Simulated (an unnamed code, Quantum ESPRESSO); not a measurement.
# Ti2CS2 MXene, 1 layer: response to a perpendicular field, part 4 of 6

How does Ti2CS2 MXene, 1 layer respond to a gate-like field without added charge?

Quantum ESPRESSO 7.5; plane-wave DFT, RPBE, GBRV ultrasoft pseudopotentials made under PBE; geometry and cross-check by the unnamed code with PAW datasets.

So far. Step 4 (Potential by pp.x): The vacuum is flat to 0.1 meV/Å, so its level is well defined. Inside the slab the curve depends on the local part of the pseudopotentials; only the vacuum level has a meaning of its own. Step 5 (Bands along a path: no field): By band count these two levels touch or overlap: there is no gap, and they are no band edges.

## Step 6: Self-consistent run: field 0.1 V/Å

eamp is the field in Hartree atomic units (1 a.u. = 51.42 V/Å). With dipfield on, it is the field in the vacuum beside an isolated sheet. The run starts from the density of the one before.

f1.in

```
&control
  prefix = 'f1'
  outdir = './out'
  pseudo_dir = './pseudo'
  calculation = 'scf'
  tprnfor = .true.
  tefield = .true.
  dipfield = .true.
/
&system
  ibrav = 0
  nat = 5
  ntyp = 3
  ecutwfc = 40
  ecutrho = 200
  input_dft = 'rpbe'
  occupations = 'smearing'
  smearing = 'fd'
  degauss = 0.004
  edir = 3
  emaxpos = 0.97
  eopreg = 0.04
  eamp = 0.00194469
/
&electrons
  conv_thr = 1e-09
  mixing_beta = 0.4
  electron_maxstep = 120
  mixing_mode = 'plain'
  startingpot = 'file'
/
ATOMIC_SPECIES
  S   32.0600  s_pbe_v1.4.uspp.F.UPF
  Ti  47.8670  ti_pbe_v1.4.uspp.F.UPF
  C   12.0110  c_pbe_v1.2.uspp.F.UPF
CELL_PARAMETERS angstrom
  3.19744416260169 0.00000000000000 -0.00000000000000
  -1.59872208130084 2.76906787199532 -0.00000000000000
  -0.00000000000000 -0.00000000000000 22.90849201660000
ATOMIC_POSITIONS crystal
  S   0.333333333333 0.666666666667 0.379582539892
  Ti  0.666666666667 0.333333333333 0.446924503533
  C   -0.000000000000 -0.000000000000 0.500000010661
  Ti  0.333333333333 0.666666666667 0.553075504251
  S   0.666666666667 0.333333333333 0.620417441663
K_POINTS automatic
  12 12 1 0 0 0
```

Launch:

```bash
$ cp -r out/f0.save out/f1.save
$ OMP_NUM_THREADS=1 mpirun -n 4 pw.x -nk 4 -in f1.in > f1.out
```

What it wrote:

```text
[banner, memory and clock lines left out]
Program PWSCF v.7.5 starts
[...]
number of electrons       =        40.00
     number of Kohn-Sham states=           24
     kinetic-energy cutoff     =      40.0000  Ry
     charge density cutoff     =     200.0000  Ry
[...]
number of k points=    74  Fermi-Dirac smearing, width (Ry)=  0.0040
[...]
Dense  grid:    65397 G-vectors     FFT dimensions: (  27,  27, 200)
[...]
The initial density is read from file :
[...]
negative rho (up, down):  6.032E-03 0.000E+00
[...]
Starting wfcs are   32 randomized atomic wfcs
[...]
negative rho (up, down):  6.028E-03 0.000E+00
[...]
estimated scf accuracy    <       0.05071094 Ry
[...]
negative rho (up, down):  5.950E-03 0.000E+00
[...]
estimated scf accuracy    <       6.65637453 Ry
[...]
negative rho (up, down):  5.974E-03 0.000E+00
[...]
estimated scf accuracy    <       0.02640067 Ry
[...]
negative rho (up, down):  5.988E-03 0.000E+00
[...]
estimated scf accuracy    <       0.00433696 Ry
[...]
negative rho (up, down):  6.003E-03 0.000E+00
[...]
estimated scf accuracy    <       0.00184338 Ry
[...]
negative rho (up, down):  6.010E-03 0.000E+00
[...]
estimated scf accuracy    <       0.00061008 Ry
[...]
negative rho (up, down):  6.016E-03 0.000E+00
[...]
estimated scf accuracy    <       0.00029694 Ry
[...]
negative rho (up, down):  6.020E-03 0.000E+00
[...]
estimated scf accuracy    <       0.00021226 Ry
[...]
negative rho (up, down):  6.024E-03 0.000E+00
[...]
estimated scf accuracy    <       0.00013562 Ry
[...]
negative rho (up, down):  6.028E-03 0.000E+00
[...]
estimated scf accuracy    <       0.00001767 Ry
[...]
negative rho (up, down):  6.029E-03 0.000E+00
[...]
estimated scf accuracy    <       0.00000957 Ry
[...]
negative rho (up, down):  6.030E-03 0.000E+00
[...]
estimated scf accuracy    <       0.00000126 Ry
[...]
negative rho (up, down):  6.031E-03 0.000E+00
[...]
estimated scf accuracy    <       0.00000043 Ry
[...]
negative rho (up, down):  6.031E-03 0.000E+00
[...]
estimated scf accuracy    <       0.00000010 Ry
[...]
negative rho (up, down):  6.031E-03 0.000E+00
[...]
estimated scf accuracy    <       0.00000002 Ry
[...]
negative rho (up, down):  6.032E-03 0.000E+00
[...]
Computed dipole along edir(3) :
        Dipole                0.0693 Ry au,          0.1761 Debye
        Dipole field          0.0006 Ry au,
        E field amplitude [Ha a.u.]:  1.9447E-03
        Potential amp.        0.1088 Ry
        Total length         41.5591 bohr
[...]
the Fermi energy is    -0.1549 ev
!    total energy              =    -298.72142472 Ry
     estimated scf accuracy    <          9.1E-10 Ry
     smearing contrib. (-TS)   =      -0.00054432 Ry
     internal energy E=F+TS    =    -298.72088039 Ry
[...]
one-electron contribution =   -2469.78071007 Ry
     hartree contribution      =    1235.61811535 Ry
     xc contribution           =     -56.78711909 Ry
     ewald contribution        =     992.22905886 Ry
     electric field correction =      -0.00022544 Ry
     convergence has been achieved in  16 iterations
     negative rho (up, down):  6.032E-03 0.000E+00
[...]
Total force =     0.008913     Total SCF correction =     0.000176
[...]
```

Read from the output:

- free energy: -4064.3120 eV
- energy at zero smearing: -4064.3083 eV
- Fermi energy: -0.1549 eV
- dipole along the normal: 0.03666 e·Å
- valence top, on the run's zero: 0.7238 eV
- conduction bottom, on the run's zero: -0.5307 eV

By band count these two levels touch or overlap: there is no gap, and they are no band edges.

The dipole goes from -0.0000 to 0.0367 e Å, 0.3666 e Å per V/Å.

## Step 7: Electrostatic potential

f1.pot.in

```
&inputpp
  prefix = 'f1'
  outdir = './out'
  filplot = 'f1.pot.dat'
  plot_num = 11
/
```

Launch:

```bash
$ OMP_NUM_THREADS=1 mpirun -n 4 pp.x -in f1.pot.in > f1.pot.out
```

This step gave:

```
slope of the potential above                                          : 0.1000 eV/Å
upper vacuum line continued to the top atoms, over the Fermi level    : 5.985 eV
slope of the potential below                                          : 0.09998 eV/Å
lower vacuum line continued to the bottom atoms, over the Fermi level : 6.183 eV
```

The slope in the vacuum is 0.100 eV/Å for an applied 0.10 V/Å, as it should be.

## Step 8: Ground state: field 0.2 V/Å

f2.in is the input of step 6 with these lines changed:

```diff
@@ -1,3 +1,3 @@
 &control
-  prefix = 'f1'
+  prefix = 'f2'
   outdir = './out'
@@ -22,3 +22,3 @@
   eopreg = 0.04
-  eamp = 0.00194469
+  eamp = 0.00388938
 /
```

Launch:

```bash
$ cp -r out/f0.save out/f2.save
$ OMP_NUM_THREADS=1 mpirun -n 4 pw.x -nk 4 -in f2.in > f2.out
```

What it wrote:

```text
[banner, memory and clock lines left out]
Program PWSCF v.7.5 starts
[...]
number of electrons       =        40.00
     number of Kohn-Sham states=           24
     kinetic-energy cutoff     =      40.0000  Ry
     charge density cutoff     =     200.0000  Ry
[...]
number of k points=    74  Fermi-Dirac smearing, width (Ry)=  0.0040
[...]
Dense  grid:    65397 G-vectors     FFT dimensions: (  27,  27, 200)
[...]
The initial density is read from file :
[...]
negative rho (up, down):  6.032E-03 0.000E+00
[...]
Starting wfcs are   32 randomized atomic wfcs
[...]
negative rho (up, down):  6.004E-03 0.000E+00
[...]
estimated scf accuracy    <       0.20429279 Ry
[...]
negative rho (up, down):  5.906E-03 0.000E+00
[...]
estimated scf accuracy    <      52.44566986 Ry
[...]
negative rho (up, down):  5.888E-03 0.000E+00
[...]
estimated scf accuracy    <       0.17223101 Ry
[...]
negative rho (up, down):  5.885E-03 0.000E+00
[...]
estimated scf accuracy    <       0.03675100 Ry
[...]
negative rho (up, down):  5.911E-03 0.000E+00
[...]
estimated scf accuracy    <       0.02321766 Ry
[...]
negative rho (up, down):  5.931E-03 0.000E+00
[...]
estimated scf accuracy    <       0.01105373 Ry
[...]
negative rho (up, down):  5.946E-03 0.000E+00
[...]
estimated scf accuracy    <       0.00534363 Ry
[...]
negative rho (up, down):  5.953E-03 0.000E+00
[...]
estimated scf accuracy    <       0.00385893 Ry
[...]
negative rho (up, down):  5.961E-03 0.000E+00
[...]
estimated scf accuracy    <       0.00389158 Ry
[...]
negative rho (up, down):  5.991E-03 0.000E+00
[...]
estimated scf accuracy    <       0.00351772 Ry
[...]
negative rho (up, down):  6.004E-03 0.000E+00
[...]
estimated scf accuracy    <       0.00150681 Ry
[...]
negative rho (up, down):  6.009E-03 0.000E+00
[...]
estimated scf accuracy    <       0.00138092 Ry
[...]
negative rho (up, down):  6.007E-03 0.000E+00
[...]
estimated scf accuracy    <       0.00064986 Ry
[...]
negative rho (up, down):  6.013E-03 0.000E+00
[...]
estimated scf accuracy    <       0.00074617 Ry
[...]
negative rho (up, down):  6.017E-03 0.000E+00
[...]
estimated scf accuracy    <       0.00050938 Ry
[...]
negative rho (up, down):  6.028E-03 0.000E+00
[...]
estimated scf accuracy    <       0.00018729 Ry
[...]
negative rho (up, down):  6.027E-03 0.000E+00
[...]
estimated scf accuracy    <       0.00040834 Ry
[...]
negative rho (up, down):  6.027E-03 0.000E+00
[...]
estimated scf accuracy    <       0.00002987 Ry
[...]
negative rho (up, down):  6.028E-03 0.000E+00
[...]
estimated scf accuracy    <       0.00002073 Ry
[...]
negative rho (up, down):  6.029E-03 0.000E+00
[...]
estimated scf accuracy    <       0.00001090 Ry
[...]
negative rho (up, down):  6.030E-03 0.000E+00
[...]
estimated scf accuracy    <       0.00000179 Ry
[...]
negative rho (up, down):  6.030E-03 0.000E+00
[...]
estimated scf accuracy    <       0.00000012 Ry
[...]
negative rho (up, down):  6.030E-03 0.000E+00
[...]
estimated scf accuracy    <          2.3E-09 Ry
[...]
negative rho (up, down):  6.030E-03 0.000E+00
[...]
estimated scf accuracy    <          4.9E-09 Ry
[...]
negative rho (up, down):  6.030E-03 0.000E+00
[...]
estimated scf accuracy    <          2.6E-09 Ry
[...]
negative rho (up, down):  6.030E-03 0.000E+00
[...]
Computed dipole along edir(3) :
        Dipole                0.1384 Ry au,          0.3518 Debye
        Dipole field          0.0013 Ry au,
        E field amplitude [Ha a.u.]:  3.8894E-03
        Potential amp.        0.2177 Ry
        Total length         41.5591 bohr
[...]
the Fermi energy is    -0.1403 ev
!    total energy              =    -298.72182838 Ry
     estimated scf accuracy    <          1.7E-10 Ry
     smearing contrib. (-TS)   =      -0.00054443 Ry
     internal energy E=F+TS    =    -298.72128395 Ry
[...]
one-electron contribution =   -2469.77827062 Ry
     hartree contribution      =    1235.61589866 Ry
     xc contribution           =     -56.78707001 Ry
     ewald contribution        =     992.22905886 Ry
     electric field correction =      -0.00090083 Ry
     convergence has been achieved in  26 iterations
     negative rho (up, down):  6.030E-03 0.000E+00
[...]
Total force =     0.009052     Total SCF correction =     0.000056
[...]
```

This step gave:

| Quantity | Value |
| --- | --- |
| free energy | -4064.3175 eV |
| energy at zero smearing | -4064.3138 eV |
| Fermi energy | -0.1403 eV |
| dipole along the normal | 0.07324 e·Å |
| valence top, on the run's zero | 0.7383 eV |
| conduction bottom, on the run's zero | -0.5160 eV |

By band count these two levels touch or overlap: there is no gap, and they are no band edges.

The dipole goes from -0.0000 to 0.0732 e Å, 0.3662 e Å per V/Å.

## Step 9: Potential by pp.x

f2.pot.in

```
&inputpp
  prefix = 'f2'
  outdir = './out'
  filplot = 'f2.pot.dat'
  plot_num = 11
/
```

Launch:

```bash
$ OMP_NUM_THREADS=1 mpirun -n 4 pp.x -in f2.pot.in > f2.pot.out
```

Numbers from this step:

```
slope of the potential above                                          : 0.2000 eV/Å
upper vacuum line continued to the top atoms, over the Fermi level    : 5.889 eV
slope of the potential below                                          : 0.2000 eV/Å
lower vacuum line continued to the bottom atoms, over the Fermi level : 6.282 eV
```

The slope in the vacuum is 0.200 eV/Å for an applied 0.20 V/Å, as it should be.

## Step 10: Bands along a path: field 0.2 V/Å

f2.bands.in

```
&control
  prefix = 'f2.bands'
  outdir = './out'
  pseudo_dir = './pseudo'
  calculation = 'bands'
  tefield = .true.
  dipfield = .true.
/
&system
  ibrav = 0
  nat = 5
  ntyp = 3
  ecutwfc = 40
  ecutrho = 200
  input_dft = 'rpbe'
  occupations = 'smearing'
  smearing = 'fd'
  degauss = 0.004
  edir = 3
  emaxpos = 0.97
  eopreg = 0.04
  eamp = 0.00388938
  nbnd = 26
/
&electrons
  conv_thr = 1e-07
  mixing_beta = 0.4
  electron_maxstep = 120
  mixing_mode = 'local-TF'
/
ATOMIC_SPECIES
  S   32.0600  s_pbe_v1.4.uspp.F.UPF
  Ti  47.8670  ti_pbe_v1.4.uspp.F.UPF
  C   12.0110  c_pbe_v1.2.uspp.F.UPF
CELL_PARAMETERS angstrom
  3.19744416260169 0.00000000000000 -0.00000000000000
  -1.59872208130084 2.76906787199532 -0.00000000000000
  -0.00000000000000 -0.00000000000000 22.90849201660000
ATOMIC_POSITIONS crystal
  S   0.333333333333 0.666666666667 0.379582539892
  Ti  0.666666666667 0.333333333333 0.446924503533
  C   -0.000000000000 -0.000000000000 0.500000010661
  Ti  0.333333333333 0.666666666667 0.553075504251
  S   0.666666666667 0.333333333333 0.620417441663
K_POINTS crystal_b
4
  0.0000000000 0.0000000000 0.0000000000 14
  0.5000000000 0.0000000000 0.0000000000 14
  0.3333333333 0.3333333333 0.0000000000 14
  0.0000000000 0.0000000000 0.0000000000 1
```

Launch:

```bash
$ cp -r out/f2.save out/f2.bands.save
$ cp out/f2.xml out/f2.bands.xml
$ OMP_NUM_THREADS=1 mpirun -n 4 pw.x -nk 4 -in f2.bands.in > f2.bands.out
```

What it wrote:

```text
[banner, memory and clock lines left out]
Program PWSCF v.7.5 starts
[citation notice left out]

[...]
bravais-lattice index     =            0
     lattice parameter (alat)  =       6.0423  a.u.
     unit-cell volume          =    1368.7675 (a.u.)^3
     number of atoms/cell      =            5
     number of atomic types    =            3
     number of electrons       =        40.00
     number of Kohn-Sham states=           26
     kinetic-energy cutoff     =      40.0000  Ry
     charge density cutoff     =     200.0000  Ry
     Exchange-correlation= RPBE
                           (   1   4  44   4   0   0   0)

[...]
PseudoPot. # 1 for S  read from file:
     ./pseudo/s_pbe_v1.4.uspp.F.UPF
     Pseudo is Ultrasoft + core correction, Zval =  6.0
     Generated by new atomic code, or converted to UPF format
     Using radial grid of  907 points,  6 beta functions with:
                l(1) =   0
                l(2) =   0
                l(3) =   1
                l(4) =   1
                l(5) =   2
                l(6) =   2
     Q(r) pseudized with  8 coefficients,  rinner =    1.300   1.300   1.300
                                                       1.300   1.300

     PseudoPot. # 2 for Ti read from file:
     ./pseudo/ti_pbe_v1.4.uspp.F.UPF
     Pseudo is Ultrasoft + core correction, Zval = 12.0
     Generated by new atomic code, or converted to UPF format
     Using radial grid of  851 points,  6 beta functions with:
                l(1) =   0
                l(2) =   0
                l(3) =   1
                l(4) =   1
                l(5) =   2
                l(6) =   2
     Q(r) pseudized with  6 coefficients,  rinner =    1.000   1.000   1.000
                                                       1.000   1.000

     PseudoPot. # 3 for C  read from file:
     ./pseudo/c_pbe_v1.2.uspp.F.UPF
     Pseudo is Ultrasoft + core correction, Zval =  4.0
     Generated by new atomic code, or converted to UPF format
     Using radial grid of  721 points,  4 beta functions with:
                l(1) =   0
                l(2) =   0
                l(3) =   1
                l(4) =   1
     Q(r) pseudized with  8 coefficients,  rinner =    1.100   1.100   1.100

     atomic species   valence    mass     pseudopotential
     S                 6.00    32.06000     S ( 1.00)
     Ti               12.00    47.86700     Ti( 1.00)
     C                 4.00    12.01100     C ( 1.00)

     No symmetry found

[...]
number of k points=    43  Fermi-Dirac smearing, width (Ry)=  0.0040
[...]
Dense  grid:    65397 G-vectors     FFT dimensions: (  27,  27, 200)

     Smooth grid:    46531 G-vectors     FFT dimensions: (  25,  25, 180)

     Check: negative core charge=   -0.000002

     The potential is recalculated from file :
     ./out/f2.bands.save/charge-density

     negative rho (up, down):  6.030E-03 0.000E+00

     Adding external electric field

     Computed dipole along edir(3) :
        Dipole                0.1384 Ry au,          0.3518 Debye
        Dipole field          0.0013 Ry au,

        E field amplitude [Ha a.u.]:  3.8894E-03
        Potential amp.        0.2177 Ry
        Total length         41.5591 bohr

     Starting wfcs are   32 randomized atomic wfcs

     Band Structure Calculation
     Davidson diagonalization with overlap

     ethr =  2.50E-10,  avg # of iterations = 51.6

     End of band structure calculation

          k = 0.0000 0.0000 0.0000 (  5751 PWs)   bands (ev):

   -56.9995 -56.9617 -33.3408 -33.1257 -33.1257 -33.1159 -33.0937 -33.0937
   -13.3603 -13.1071 -10.5161  -5.0821  -2.9352  -2.5992  -2.5992  -0.9020
    -0.9020  -0.8276   0.7381   0.7381   0.9674   1.0013   1.0013   1.9241
     1.9241   2.8784

          k = 0.0357 0.0206 0.0000 (  5773 PWs)   bands (ev):

   -56.9991 -56.9614 -33.3399 -33.1324 -33.1267 -33.1124 -33.0963 -33.0940
   -13.3425 -13.0926 -10.5085  -5.0589  -3.0232  -2.5918  -2.5171  -1.1207
    -0.9048  -0.6731   0.5211   0.5739   0.8858   1.1425   1.2074   1.9281
     1.9467   2.9143

[...]
```

Numbers from this step:

```
valence top, on the run's zero       : 0.7381 eV
conduction bottom, on the run's zero : -0.5161 eV
```

Band numbers count within the set of bands kept for display. The electronic bands at the labelled points (eV, zero at the Fermi level; # counts the bands kept):

```tsv
point	#6	#7	#8	#9	#10	#11	#12	#13
Γ	-0.76	-0.69	0.88	0.88	1.11	1.14	1.14	2.06
halfway	-1.82	-1.05	-0.80	-0.36	0.22	1.82	1.99	2.49
M	-2.48	-1.33	-1.30	-0.42	-0.38	2.07	2.54	2.79
halfway	-2.54	-2.02	-1.93	-1.56	0.87	2.41	2.42	2.77
K	-2.74	-2.12	-2.11	-2.06	1.95	2.13	2.13	2.83
halfway	-1.85	-1.54	-1.23	-0.98	1.15	1.18	2.34	2.78
Γ	-0.76	-0.69	0.88	0.88	1.11	1.14	1.14	2.06
```

By band count these two levels touch or overlap: there is no gap, and they are no band edges.

Upper empty bands that drop with the field can be states of the vacuum, held by the sawtooth; they depend on the cell's width.

(Continued in part 5 of 6.)

[Logs are printed without paths, hosts, clocks, repeated set-up lines and the standing remarks that a program may print on its own settings, such as how far it seeks lower states.]

[Hosts, paths, dates, database ids (printed as entryN), source tags and the programs' standing remarks are cut or masked in the printed files.]

[Maps of the electrostatic potential energy from the unnamed code leave out the sawtooth potential of an applied field or a dipole correction, so their vacuum need not be flat; planar profiles and work functions include it.]
